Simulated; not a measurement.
# B on Au(111): change of the work function, part 2 of 2

How does B on the fcc site change the work function of Au(111) as the layer fills?

Plane-wave DFT, PBE, built-in PAW.

So far, work function, upper face (eV): step 2 (the clean slab) 5.16; step 3 (37 atoms, coverage 0.111 ML, cell 3x3) 5.19; step 4 (17 atoms, coverage 0.25 ML, cell 2x2) 5.14; step 5 (18 atoms, coverage 0.5 ML, cell 2x2) 4.56.

## Step 6: Adsorbate added, k-mesh 12×12×1, coverage 1 ML

System of this step: BAu4 (B/Au(111)). The cell holds 5 atoms: 4 Au and 1 B. Its edges and angles: a = 2.885 Å, b = 2.885 Å, c = 26.828 Å, α = 90.0°, β = 90.0°, γ = 60.0°. Vacuum lies along c.

The input, input.yaml:

```yaml
crystal:
  lattice:
    - [2.8849956672, 0.0, 0.0]
    - [1.4424978336, 2.4984795376, 0.0]
    - [0.0, 0.0, 26.8284344224]
  atoms:
    - { symbol: Au, position: [0.0, 0.0, 0.3354649719] }
    - { symbol: Au, position: [0.3333333333, 0.3333333333, 0.4232669309] }
    - { symbol: Au, position: [0.6666666667, 0.6666666667, 0.5141035983] }
    - { symbol: Au, position: [0.0, 0.0, 0.6072694796] }
    - { symbol: B, position: [0.3333333333, 0.3333333333, 0.6645350281] }
kpoints:
  mp_grid: { grid: [12, 12, 1] }
hamiltonian:
  xc: pbe
scf:
  occupations: { method: fermi_dirac, width: 0.1 }
  convergence: { dr2_threshold: 1.0e-08 }
efield:
  axis: 3
  dipole_correction: true
  ramp_position: 0.97
  ramp_width: 0.06
relax:
  f_tol: 0.02
  max_steps: 60
  constraints: [{ sites: [0, 1] }]
output:
  write_potential: true
  write_density: true
  volumetric_format: npy
```

The run is started by

```console
$ dft run input.yaml --threads 4 --pin off --max-ram 16384MiB --backend cpu --events-out ev --progress --plain --runs-dir out
```

The job ended after 14 s (4 threads of Arm Neoverse V2, shared host; peak memory 0.69 GiB; 54 s of CPU time).

Relaxation path:

```tsv
step	energy less that of the first step (eV)	largest force component (eV/Å)
1	0.0000	0.6079
2	-0.0240	0.3703
3	-0.0430	0.0577
4	-0.0436	0.0026
```

The run keeps the 6 symmetry operations that it works with, so distortions that break them were not tested.

The atoms that moved most (Å):

```tsv
atom	dx	dy	dz	length
B5	0.000	0.000	-0.078	0.078
Au4	0.000	0.000	0.066	0.066
Au3	0.000	0.000	0.025	0.025
```

Final coordinates:

```cif
data_structure
_symmetry_space_group_name_H-M 'P 1'
_symmetry_Int_Tables_number 1
_cell_length_a 2.8850
_cell_length_b 2.8850
_cell_length_c 26.8284
_cell_angle_alpha 90.000
_cell_angle_beta 90.000
_cell_angle_gamma 60.000
_cell_volume 193.38
loop_
_atom_site_label
_atom_site_type_symbol
_atom_site_fract_x
_atom_site_fract_y
_atom_site_fract_z
_atom_site_occupancy
Au1 Au 0.00000 0.00000 0.33546 1
Au2 Au 0.33333 0.33333 0.42327 1
Au3 Au 0.66667 0.66667 0.51503 1
Au4 Au 0.00000 0.00000 0.60972 1
B5 B 0.33333 0.33333 0.66161 1
```

Running mean over 2.356 Å of the planar mean; the ramp of the sawtooth is left out. Electron's electrostatic potential energy less the Fermi level against z:

z (Å), electron's electrostatic potential energy less the Fermi level (eV) and a bar from the least value:
```
      3.5        5.1 #############################
      4.0        5.1 #############################
      4.5        5.1 #############################
      5.0        5.1 #############################
      5.5        5.1 #############################
      6.0        5.1 #############################
      6.5        4.9 #############################
      7.0        4.1 ###########################
      7.5        1.1 ######################
      8.0       -3.4 ###############
      8.5       -7.1 #########
      9.0       -8.3 #######
      9.5       -8.5 ######
     10.0       -8.6 ######
     10.5       -8.7 ######
     11.0       -8.7 ######
     11.5       -8.6 ######
     12.0       -8.1 #######
     12.5       -7.8 #######
     13.0       -7.9 #######
     13.5       -8.4 ######
     14.0       -8.5 ######
     14.5       -7.9 #######
     15.0       -7.6 ########
     15.5       -8.2 #######
     16.0       -9.8 ####
     16.5      -11.7 #
     17.0      -12.1 
     17.5       -8.6 ######
     18.0       -4.0 ##############
     18.5       -0.7 ###################
     19.0        2.3 ########################
     19.5        4.6 ############################
     20.0        5.4 ##############################
     20.5        5.6 ##############################
     21.0        5.6 ##############################
     21.5        5.6 ##############################
     22.0        5.6 ##############################
     22.5        5.6 ##############################
     23.0        5.6 ##############################
     23.5        5.6 ##############################
```

The relaxation took 4 steps and lowered the energy by 0.044 eV; the largest force on the free atoms ends at 0.0026 eV/Å.

The covered face has 5.62 eV, +0.46 eV against the clean one; the bare back face has moved by +0.04 eV, a measure of how thin the slab is.

## Step 7: Work function against coverage

This step: plane-wave DFT, PBE, built-in PAW; work function against coverage.

The runs are now put side by side.

This step gave:

```
work function of the clean face     : 5.161 eV
largest change of the work function : -0.6054 eV
```

Table of work function of the covered face by coverage:

```tsv
coverage (adsorbates/nm²)	work function of the covered face (eV)
0.00	5.16
1.54	5.19
3.47	5.14
6.94	4.56
13.87	5.62
```

The dipole per adsorbate comes from the change of the cell's dipole. Coverage, by row:

```tsv
coverage (1/nm²)	coverage (ML)	work function (eV)	change (eV)	dipole per adsorbate, positive end outwards (debye)	mean height of the added atoms over the highest substrate atom (Å)
1.541	0.1111	5.185	0.02402	0.09	0.8904
3.468	0.25	5.139	-0.02202	0.083	1.045
6.937	0.5	4.556	-0.6054	0.275	-0.1376
13.87	1	5.621	0.4601	-0.079	1.392
```

## Step 8: Summary of results

| Quantity | Value |
| --- | --- |
| work function of the clean face | 5.16 eV |
| work function at 0.11 ML | 5.19 eV |
| work function at 0.25 ML | 5.14 eV |
| work function at 0.5 ML | 4.56 eV |
| work function at 1 ML | 5.62 eV |
| dipole per adsorbate at 0.11 ML, positive end outwards | 0.09 D |

At the lowest coverage B changes the work function of Au(111) by under 0.15 eV, within the error of so thin a slab; the largest change, -0.61 eV, comes at higher coverage. The work function passes a minimum near 0.5 ML among the coverages run and rises again. At some coverage the adsorbate ends level with or under the highest substrate atom. The slab has 4 layers, at the tabulated experimental lattice constant, one starting site was run, and quantum-size effects of a slab this thin can reach one or two tenths of an eV.

[Logs are printed without paths, hosts, clocks, repeated set-up lines and the standing remarks that a program may print on its own settings, such as how far it seeks lower states.]

[Hosts, paths, dates, database ids (printed as entryN), source tags and the programs' standing remarks are cut or masked in the printed files.]

[Maps of the electrostatic potential energy from the program leave out the sawtooth potential of an applied field or a dipole correction, so their vacuum need not be flat; planar profiles and work functions include it.]
